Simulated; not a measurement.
**Levels of theory for the phonons of BeCd (built on the sites of a database entry of BaZn)**

Wanted: the same phonon run on BeCd (built on the sites of a database entry of BaZn) at several levels of theory.

Calculated with an electronic-structure code; DFT PBEsol, scalar-relativistic, plane waves, PAW, in the first sound run; inputs show where later runs differ.

The structure was built from a prototype and need not be the compound's stable phase.

### Step 1. Starting point

It takes space group Pm-3m (No. 221, cubic). Conventional cell: a = 3.033 Å, b = 3.033 Å, c = 3.033 Å, α = 90.00°, β = 90.00°, γ = 90.00°. Nearest to Be lie 8 Cd at 2.63 Å. Nearest to Cd lie 8 Be at 2.63 Å. Farther neighbours are not listed.

### Step 2. Relaxation

The cell and atoms are relaxed, since residual forces and stress would shift the frequencies.

The input, input.yaml:

```yaml
crystal:
  lattice:
    - [3.03292, 0.0, 0.0]
    - [0.0, 3.03292, 0.0]
    - [0.0, 0.0, 3.03292]
  atoms:
    - { symbol: Be, position: [0.0, 0.0, 0.0] }
    - { symbol: Cd, position: [0.5, 0.5, 0.5] }
kpoints:
  mp_grid: { grid: [14, 14, 14] }
hamiltonian:
  xc: pbesol
scf:
  occupations: { method: gaussian, width: 0.1 }
output:
  forces: true
  stress: true
  eigenvalues: true
  write_density: true
  write_potential: true
  elf: true
  volumetric_format: npy
relax:
  adjacent_minimum: "off"
  f_tol: 0.005
  max_steps: 80
  cell: { stress_tol: 0.05 }
```

Started as:

```
$ dft run input.yaml --threads 8 --pin off --max-ram 14336MiB --backend cpu --events-out ev --progress --plain --runs-dir out
```

Numbers of over 12 decimals in the logs are rounded to 6 here.

The program printed:

```text
Engine: dft, aarch64-unknown-linux-gnu
Pseudopotentials: kind: paw
Pseudopotential: Be, paw, valence charge 2, recommended cutoff 420 eV (normal), Be.paw
Pseudopotential: Cd, paw, valence charge 20, recommended cutoff 420 eV (normal), Cd.paw
Functional definition: PBEsol
  exchange = pbesol_x
  correlation = pbesol_c
Crystal: 2 atoms, lattice volume = 27.899 Å³
Basis set: ecut = 420 eV, 515 PW (Γ), exchange–correlation on 48×48×48 points (8 copies of the dense FFT grid, shifted against one another)
Bands: 15, of which v1, the nominal top of the filled ones, is band 11 counted from 1 (10 counted from 0)
Symmetry: 48 space group operations
Space group: Pm-3m (ITA 221), of the structure as read, at distance tolerance 3.0e-5 Å
k-points: 120 of 2744
Non-local potential: Be, projectors of the file, l = 0: 2, l = 1: 2, l = 2: 1
Non-local potential: Cd, projectors of the file, l = 0: 3, l = 1: 2, l = 2: 2, l = 3: 1
PAW form: soft (Blöchl's): semilocal exchange-correlation on the pseudo side does not see the compensation charge
PAW frozen core: Be, regenerated for the run's functional, and the local potential with it (the file was generated under x = pbe(κ = 0.804, μ = 0.219515), c = pbe(β = 0.066725))
PAW frozen core: Cd, regenerated for the run's functional, and the local potential with it (the file was generated under x = pbe(κ = 0.804, μ = 0.219515), c = pbe(β = 0.066725))
PAW one-centre angular grid: Be, 110 points (default); XC on 64 Gauss nodes
PAW one-centre angular grid: Cd, 590 points (default); XC on 64 Gauss nodes
Initial density: superposition of atomic densities (neutral atoms: chi_scale 0, normalization atom), corrected by the library's trained network
Initial wavefunctions: pseudopotential atomic-orbital guess
Functional: x = pbesol(κ = 0.804, μ = 0.123457), c = pbesol(β = 0.046)
SCF iter   1: F=—  HF=-8273.474043 eV  |F-HF|=—  |Δ(HF+E_count)|=         —  Δρ=6.46e-3  dr2=9.28e-3  ethr=1.77e-3  ⟨swp⟩=5.0  Hψ=9073  notcnv=0
preconditioner: auto → none  [metal: Δε(μ)=0.009 eV  Ē_g=13.437 eV  σ=0.100 eV  W_gap=0.05  n_scr=6 (ndim 8)  ℏωp=26.3 eV  f_vac=0.000  D(μ)=0.46/eV (n_scr^D=0)  sad-step TF]
SCF iter   2: F=—  HF=-8273.471578 eV  |F-HF|=—  |Δ(HF+E_count)|=   2.46e-3  Δρ=2.66e-3  dr2=1.99e-3  ethr=4.22e-5  ⟨swp⟩=2.0  Hψ=3429  notcnv=0
SCF iter   3: F=—  HF=-8273.470887 eV  |F-HF|=—  |Δ(HF+E_count)|=   6.91e-4  Δρ=8.45e-4  dr2=2.04e-4  ethr=9.03e-6  ⟨swp⟩=2.0  Hψ=2000  notcnv=0
SCF iter   4: F=—  HF=-8273.470818 eV  |F-HF|=—  |Δ(HF+E_count)|=   6.92e-5  Δρ=2.24e-4  dr2=7.90e-6  ethr=9.26e-7  ⟨swp⟩=2.3  Hψ=2823  notcnv=0  defer=1
SCF iter   5: F=—  HF=-8273.470823 eV  |F-HF|=—  |Δ(HF+E_count)|=   5.05e-6  Δρ=4.18e-5  dr2=2.91e-7  ethr=3.59e-8  ⟨swp⟩=2.0  Hψ=2857  notcnv=0
SCF iter   6: F=-8273.470823 eV  HF=-8273.470823 eV  |F-HF|=6.13e-10  |Δ(HF+E_count)|=   3.49e-8  Δρ=2.67e-6  dr2=1.21e-9  ethr=4.55e-10  ⟨swp⟩=7.3  Hψ=9263  notcnv=0
SCF 1 converged in 6 iterations: F = -8273.470823 eV  dr2 = 1.21e-9
  greatest PAW one-centre occupation: 1.000 electrons in one spin orbital (limit 2), on the Cd atom at site 1 (counted from 0), in its partial waves of l = 0
relax step   1: F+E_penalty+E_count = -8273.47082335 eV  Δ(F+E_penalty+E_count) = +0.000e0 eV  max|allowed force component| = 1.650e-29 eV/Å  Δτ_max = 0.0000 Å  P = +2.006 GPa  Ω = 27.899 Å³  (6 SCF iters, dr2 threshold 1.00e-7 eV, accepted)
Crystal: 2 atoms, lattice volume = 28.797 Å³
Basis set: ecut = 420 eV, 587 PW (Γ), exchange–correlation on 48×48×48 points (8 copies of the dense FFT grid, shifted against one another)
Initial density: handed on by an earlier stage of this run
Initial wavefunctions: those handed on with the density
iter 1 solved again at ethr=2.43e-5 eV; its pass at ethr=3.10e-3 eV (dr2=5.35e-3 eV) is discarded
SCF iter   1: F=—  HF=-8273.475574 eV  |F-HF|=—  |Δ(HF+E_count)|=         —  Δρ=3.44e-3  dr2=5.47e-3  ethr=2.43e-5  ⟨swp⟩=1.0  Hψ=11292  notcnv=0
preconditioner: auto → none  [metal: Δε(μ)=0.025 eV  Ē_g=13.309 eV  σ=0.100 eV  W_gap=0.14  n_scr=6 (ndim 8)  ℏωp=25.9 eV  f_vac=0.000  D(μ)=0.58/eV (n_scr^D=0)]
SCF iter   2: F=—  HF=-8273.473852 eV  |F-HF|=—  |Δ(HF+E_count)|=   1.72e-3  Δρ=1.94e-3  dr2=6.44e-4  ethr=2.43e-5  ⟨swp⟩=2.0  Hψ=2670  notcnv=0
SCF iter   3: F=—  HF=-8273.473599 eV  |F-HF|=—  |Δ(HF+E_count)|=   2.53e-4  Δρ=3.04e-4  dr2=2.54e-5  ethr=2.93e-6  ⟨swp⟩=2.1  Hψ=2911  notcnv=0
SCF iter   4: F=—  HF=-8273.473568 eV  |F-HF|=—  |Δ(HF+E_count)|=   3.10e-5  Δρ=5.54e-5  dr2=3.76e-7  ethr=1.15e-7  ⟨swp⟩=2.4  Hψ=2536  notcnv=0
SCF iter   5: F=-8273.473568 eV  HF=-8273.473568 eV  |F-HF|=7.29e-10  |Δ(HF+E_count)|=   4.50e-8  Δρ=3.89e-6  dr2=2.72e-9  ethr=9.09e-10  ⟨swp⟩=8.2  Hψ=11756  notcnv=0
SCF 2 converged in 5 iterations: F = -8273.473568 eV  dr2 = 2.72e-9
relax step   2: F+E_penalty+E_count = -8273.47356821 eV  Δ(F+E_penalty+E_count) = -2.745e-3 eV  max|allowed force component| = 6.344e-30 eV/Å  Δτ_max = 0.0000 Å  P = -0.848 GPa  Ω = 28.797 Å³  energy of the carried Pulay correction = -2.404e-4 eV  (5 SCF iters, dr2 threshold 2.00e-7 eV, accepted)
Crystal: 2 atoms, lattice volume = 28.524 Å³
iter 1 solved again at ethr=1.75e-6 eV; its pass at ethr=3.10e-3 eV (dr2=3.86e-4 eV) is discarded
SCF iter   1: F=—  HF=-8273.474592 eV  |F-HF|=—  |Δ(HF+E_count)|=         —  Δρ=1.02e-3  dr2=4.75e-4  ethr=1.75e-6  ⟨swp⟩=2.0  Hψ=11076  notcnv=0
preconditioner: auto → none  [metal: Δε(μ)=0.012 eV  Ē_g=13.280 eV  σ=0.100 eV  W_gap=0.07  n_scr=6 (ndim 8)  ℏωp=26.0 eV  f_vac=0.000  D(μ)=0.56/eV (n_scr^D=0)]
SCF iter   2: F=—  HF=-8273.474452 eV  |F-HF|=—  |Δ(HF+E_count)|=   1.40e-4  Δρ=5.78e-4  dr2=5.68e-5  ethr=1.75e-6  ⟨swp⟩=2.0  Hψ=2638  notcnv=0
SCF iter   3: F=—  HF=-8273.474404 eV  |F-HF|=—  |Δ(HF+E_count)|=   4.76e-5  Δρ=8.99e-5  dr2=2.12e-6  ethr=2.58e-7  ⟨swp⟩=2.2  Hψ=2970  notcnv=0
SCF iter   4: F=-8273.474403 eV  HF=-8273.474403 eV  |F-HF|=1.06e-8  |Δ(HF+E_count)|=   1.09e-6  Δρ=1.58e-5  dr2=3.16e-8  ethr=9.09e-10  ⟨swp⟩=8.4  Hψ=11663  notcnv=0
SCF 3 converged in 4 iterations: F = -8273.474403 eV  dr2 = 3.16e-8
relax step   3: F+E_penalty+E_count = -8273.47440310 eV  Δ(F+E_penalty+E_count) = -8.349e-4 eV  max|allowed force component| = 3.147e-30 eV/Å  Δτ_max = 0.0000 Å  P = -0.040 GPa  Ω = 28.524 Å³  energy of the carried Pulay correction = -1.682e-4 eV  (4 SCF iters, dr2 threshold 2.00e-7 eV, accepted)
Initial wavefunctions: pseudopotential atomic-orbital guess (no wavefunctions were taken with the density)
iter 1 solved again at ethr=6.10e-9 eV; its pass at ethr=3.10e-3 eV (dr2=1.34e-6 eV) is discarded
SCF iter   1: F=—  HF=-8273.474583 eV  |F-HF|=—  |Δ(HF+E_count)|=         —  Δρ=4.63e-5  dr2=1.06e-7  ethr=6.10e-9  ⟨swp⟩=3.0  Hψ=13958  notcnv=0
preconditioner: auto → none  [metal: Δε(μ)=0.009 eV  Ē_g=13.302 eV  σ=0.100 eV  W_gap=0.05  n_scr=6 (ndim 8)  ℏωp=26.0 eV  f_vac=0.000  D(μ)=0.56/eV (n_scr^D=0)]
SCF iter   2: F=—  HF=-8273.474568 eV  |F-HF|=—  |Δ(HF+E_count)|=   1.55e-5  Δρ=2.24e-5  dr2=3.04e-8  ethr=4.82e-10  ⟨swp⟩=2.1  Hψ=2713  notcnv=0
SCF iter   3: F=—  HF=-8273.474568 eV  |F-HF|=—  |Δ(HF+E_count)|=   2.33e-8  Δρ=9.11e-6  dr2=7.02e-9  ethr=1.38e-10  ⟨swp⟩=2.0  Hψ=2596  notcnv=0
SCF iter   4: F=-8273.474568 eV  HF=-8273.474568 eV  |F-HF|=3.64e-12  |Δ(HF+E_count)|=   2.14e-9  Δρ=4.13e-7  dr2=1.81e-11  ethr=1.00e-12  ⟨swp⟩=4.0  Hψ=8304  notcnv=0
SCF 4 converged in 4 iterations: F = -8273.474568 eV  dr2 = 1.81e-11
relax step   4: F+E_penalty+E_count = -8273.47456760 eV  Δ(F+E_penalty+E_count) = -1.645e-4 eV  max|allowed force component| = 3.164e-30 eV/Å  Δτ_max = 0.0000 Å  P = -0.041 GPa  Ω = 28.524 Å³  stress off target by 4.09e-2 GPa  SCF on the basis re-selected at this cell (its energy is not comparable with the rows above)  (4 SCF iters)
basis re-selected at this cell: Δ(F+E_penalty+E_count) = -1.645e-4 eV, ΔP = -0.001 GPa vs the last step (what re-selecting the basis moved, of the pressure what is left beyond the Pulay correction that the steps carried, after the strain that the cell walked since its last selection, with what the two solves' SCF thresholds leave and, on support functions, any second-order correction that the steps lacked; it is no m [...]
SCF converged after 4 iterations
Free energy (F): -8273.474568 eV
Harris-Foulkes:  -8273.474568 eV  (|F-HF|=3.64e-12)
Internal energy: -8273.471773 eV  (E = F + TS)
E sigma→0 (E₀):  -8273.473170 eV
Entropy (-TS):   -0.002794 eV (-1.397 meV/atom)
Fermi energy:    14.241011 eV
--- Per-component energies (eV) ---
  E_band       = -399.725779
  E_kinetic    = 523.413234
  E_local      = -3256.420171  (includes V_loc(G=0)·N_el)
  E_nonlocal   = 38.127272
  E_hartree    = 1536.835366
  E_xc         = -195.621143
  E_vxc        = -242.684426  (∫ρ·V_xc dr)
  E_paw        = -4067.900676  (= ΣΔE_a)
  E_vpaw       = -535.832479  (= ΣTr[D̂ρ^β])
  E_aug_tail   = 0.000012  (compensation charges beyond the density's cutoff)
  E_ewald      = -2852.257158
  E_core_change = 0.351491  (= ΣΔE_core)
  E_smearing   = -0.002794  (= −TS)
  E_closure    = 0.000000  (closes the sum)
  Σ components = -8273.474568   (vs F -8273.474568, Δ=0.00e0)
--- Forces (eV/Å), atoms counted from 1 ---
  atom   1  Be     0.00000000     0.00000000     0.00000000
  atom   2  Cd    -0.00000000    -0.00000000    -0.00000000
  max |Σ_I F_I| component: 6.29e-30 eV/Å
--- Stress (GPa, compression-positive) ---
       -0.040898      -0.000000      -0.000000
        0.000000      -0.040898      -0.000000
       -0.000000      -0.000000      -0.040898
  P = ⅓ Tr σ = -0.0409 GPa (-0.409 kbar)
--- Band table (eV; the first three rows and the last of 120) ---
  k-point 0: bands = [... 7 lower, 4.9029, 4.9029, 4.9029, 16.8295, 16.8295, 16.8295, 22.9877, 22.9877]
  k-point 1: bands = [... 7 lower, 4.8785, 4.8785, 4.9051, 16.2830, 16.9379, 16.9379, 22.9980, 23.3096]
  k-point 2: bands = [... 7 lower, 4.8110, 4.8110, 4.9110, 15.0420, 17.2552, 17.2552, 23.0283, 23.4429]
  k-point 119: bands = [... 7 lower, 5.3556, 5.3556, 15.7778, 15.7778, 15.7778, 15.7818, 15.7818, 15.7818]
--- Relaxed structure (3 steps of the walk, 3 accepted, 1 SCFs on fresh bases) ---
  F+E_penalty+E_count = -8273.47456760 eV   max|allowed force component| = 3.164e-30 eV/Å   (the final SCF, on the basis selected at the relaxed cell)
  cell:  # Å, volume = 28.5240 Å³
    - [3.055416, 0, 0]
    - [0, 3.055416, 0]
    - [0, 0, 3.055416]
  atoms:
    - { symbol: Be, position: [0, 0, 0] }
    - { symbol: Cd, position: [0.5, 0.5, 0.5] }
```

Wall time 1.8 s (8 threads of Arm Neoverse V2, shared host); peak memory 0.37 GiB.

Relaxation path:

```tsv
step	energy less that of the first step (eV)	largest force component (eV/Å)	pressure (GPa)	volume (Å³)
1	0.0000	0.0000	2.01	27.90
2	-0.0027	0.0000	-0.85	28.80
3	-0.0036	0.0000	-0.04	28.52
4*	-0.0037	0.0000	-0.04	28.52
```

Relaxation steps marked * repeat the geometry before them on a plane-wave basis chosen anew for their cell, so energy and pressure can jump there.

The run keeps the 48 symmetry operations that it works with, so distortions that break them were not tested.

```tsv
conventional cell, symmetrised	before	after	change
a (Å)	3.033	3.055	+0.7 %
b (Å)	3.033	3.055	+0.7 %
c (Å)	3.033	3.055	+0.7 %
volume (Å³/atom)	13.95	14.26	+2.2 %
```

The relaxed structure:

```
Be Cd
1.0
     3.05542    0.00000    0.00000
     0.00000    3.05542    0.00000
     0.00000    0.00000    3.05542
Be Cd
1 1
Direct
  0.00000 0.00000 0.00000
  0.50000 0.50000 0.50000
```

This step gave:

| Item | Value |
| --- | --- |
| pressure | -0.04090 GPa |
| volume per atom | 14.26 Å³ |
| gap on the k-mesh | 0 eV |

ELF in the ac plane at fractional y = 0.500, with atoms of Cd within 0.2 Å of it. It is the smooth field of the valence electrons, not physical close to the nuclei.

Ten even steps from '_' (0.18) to '@' (0.92):
```
----::::....__________....::::--
::::::....______________....::::
::::..__________..__________..::
......____....::::::....____....
....____..::--======--::..____..
________..--==**##**==--..______
________::==**%%@@%%**==::______
______..::==##@@@@@@##==::..____
________::==**%%@@%%**==::______
________..--==**##**==--..______
....____..::--======--::..____..
......____....::::::....____....
::::..__________..__________..::
::::::....______________....::::
----::::....__________....::::--
----::::....__________....::::--
```
Columns run along a (3.1 Å), rows up along c (3.1 Å). Atoms in or near the plane, at fractional coordinates: Cd at (0.50, 0.50).

Electrostatic potential energy in the ac plane at fractional y = 0.500, with atoms of Cd within 0.2 Å of it. With pseudopotentials it is smooth inside the atoms' cores, unlike the true potential.

Ten even steps from '_' (-21 eV) to '@' (15 eV):
```
@@@@@@@@@@@@@@@@@@@@@@@@@@@@@@@@
@@@@@@@@@@@@%%%%%%%%%%@@@@@@@@@@
@@@@@@@@%%##****++****##%%@@@@@@
@@@@@@%%##++==------==++##%%@@@@
@@@@@@##++--::::::::::--++##@@@@
@@@@%%**==::::..__..::::==**%%@@
@@@@%%**--::..______..::--**%%@@
@@@@%%++--::__________::--++%%@@
@@@@%%**--::..______..::--**%%@@
@@@@%%**==::::..__..::::==**%%@@
@@@@@@##++--::::::::::--++##@@@@
@@@@@@%%##++==------==++##%%@@@@
@@@@@@@@%%##****++****##%%@@@@@@
@@@@@@@@@@@@%%%%%%%%%%@@@@@@@@@@
@@@@@@@@@@@@@@@@@@@@@@@@@@@@@@@@
@@@@@@@@@@@@@@@@@@@@@@@@@@@@@@@@
```
Columns run along a (3.1 Å; values clipped at the 3rd and 97th percentile), rows up along c (3.1 Å). Atoms in or near the plane, at fractional coordinates: Cd at (0.50, 0.50).

Valence density in the ac plane at fractional y = 0.500, with atoms of Cd within 0.2 Å of it. It is the smooth field of the valence electrons, not physical close to the nuclei.

Values in e/Å³, 16 rows by 16 columns:
```
 0  0  0  0  0  0  0  0  0  0  0  0  0  0  0  0
 0  0  0  0  0  0  0  0  0  0  0  0  0  0  0  0
 0  0  0  0  0  0  1  1  1  1  1  0  0  0  0  0
 0  0  0  0  0  1  1  2  2  2  1  1  0  0  0  0
 0  0  0  0  1  2  4  6  7  6  4  2  1  0  0  0
 0  0  0  1  1  4  8 12 14 12  8  4  1  1  0  0
 0  0  0  1  2  6 12 20 23 20 12  6  2  1  0  0
 0  0  0  1  2  7 14 23 27 23 14  7  2  1  0  0
 0  0  0  1  2  6 12 20 23 20 12  6  2  1  0  0
 0  0  0  1  1  4  8 12 14 12  8  4  1  1  0  0
 0  0  0  0  1  2  4  6  7  6  4  2  1  0  0  0
 0  0  0  0  0  1  1  2  2  2  1  1  0  0  0  0
 0  0  0  0  0  0  1  1  1  1  1  0  0  0  0  0
 0  0  0  0  0  0  0  0  0  0  0  0  0  0  0  0
 0  0  0  0  0  0  0  0  0  0  0  0  0  0  0  0
 0  0  0  0  0  0  0  0  0  0  0  0  0  0  0  0
```
Columns run along a (3.1 Å), rows up along c (3.1 Å). Atoms in or near the plane, at fractional coordinates: Cd at (0.50, 0.50).

In this step the volume went from 13.95 to 14.26 Å³/atom.

### Step 3. Relaxing to small forces for the phonons

Phonons need a cell at rest on their own settings, so the relaxation is repeated with tight tolerances on forces and stress, using the mesh and the filling of the phonon run that follows.

The input, input.yaml:

```yaml
crystal:
  lattice:
    - [3.0554157576, 0.0, 0.0]
    - [0.0, 3.0554157576, 0.0]
    - [0.0, 0.0, 3.0554157576]
  atoms:
    - { symbol: Be, position: [0.0, 0.0, 0.0] }
    - { symbol: Cd, position: [0.5, 0.5, 0.5] }
kpoints:
  mp_grid: { grid: [16, 16, 16] }
hamiltonian:
  xc: pbesol
scf:
  occupations: { method: methfessel_paxton, width: 0.2 }
output:
  forces: true
  stress: true
  eigenvalues: true
relax:
  adjacent_minimum: "off"
  f_tol: 0.001
  max_steps: 60
  cell: { stress_tol: 0.01 }
```

The program printed:

```text
[...]
Crystal: 2 atoms, lattice volume = 28.524 Å³
Basis set: ecut = 420 eV, 587 PW (Γ), exchange–correlation on 48×48×48 points (8 copies of the dense FFT grid, shifted against one another)
Bands: 15, of which v1, the nominal top of the filled ones, is band 11 counted from 1 (10 counted from 0)
Symmetry: 48 space group operations
[...]
k-points: 165 of 4096
[...]
k-point 164: bands = [... 7 lower, 5.3146, 5.3146, 15.7187, 15.7187, 15.7187, 15.7302, 15.7302, 15.7302]
--- Relaxed structure (3 steps of the walk, 3 accepted, 1 SCFs on fresh bases) ---
[...]
cell:  # Å, volume = 28.6107 Å³
    - [3.058508, 0, 0]
    - [0, 3.058508, 0]
    - [0, 0, 3.058508]
  atoms:
    - { symbol: Be, position: [0, 0, 0] }
    - { symbol: Cd, position: [0.5, 0.5, 0.5] }
[key lines of the parts left out:]
SCF converged after 5 iterations
Free energy (F): -8273.468364 eV
Fermi energy:    14.265719 eV
P = ⅓ Tr σ = -0.0011 GPa (-0.011 kbar)
```

Wall time 2.1 s (8 threads); peak memory 0.4 GiB.

Step by step:

```tsv
step	energy less that of the first step (eV)	largest force component (eV/Å)	pressure (GPa)	volume (Å³)
1	0.0000	0.0000	0.26	28.52
2	0.0000	0.0000	-0.12	28.65
3	0.0000	0.0000	0.00	28.61
4*	-0.0001	0.0000	0.00	28.61
```

Relaxation steps marked * repeat the geometry before them on a plane-wave basis chosen anew for their cell, so energy and pressure can jump there.

The run keeps the 48 symmetry operations that it works with, so distortions that break them were not tested.

```tsv
conventional cell, symmetrised	before	after	change
a (Å)	3.055	3.059	+0.1 %
b (Å)	3.055	3.059	+0.1 %
c (Å)	3.055	3.059	+0.1 %
volume (Å³/atom)	14.26	14.31	+0.3 %
```

Final coordinates:

```xyz
2
Lattice="3.0585 0.0000 0.0000 0.0000 3.0585 0.0000 0.0000 0.0000 3.0585" Properties=species:S:1:pos:R:3 pbc="T T T"
Be    0.0000    0.0000    0.0000
Cd    1.5293    1.5293    1.5293
```

Numbers from this step:

```
pressure        : -0.001128 GPa
volume per atom : 14.31 Å³
```

The forces vanish by symmetry and the pressure is -0.001 GPa, within the tolerances set. The cell now holds 14.31 Å³/atom.

(Continued in part 2 of 4.)

[Logs are printed without paths, hosts, clocks, repeated set-up lines and the standing remarks that a program may print on its own settings, such as how far it seeks lower states.]

[Hosts, paths, dates, database ids (printed as entryN), source tags and the programs' standing remarks are cut or masked in the printed files.]
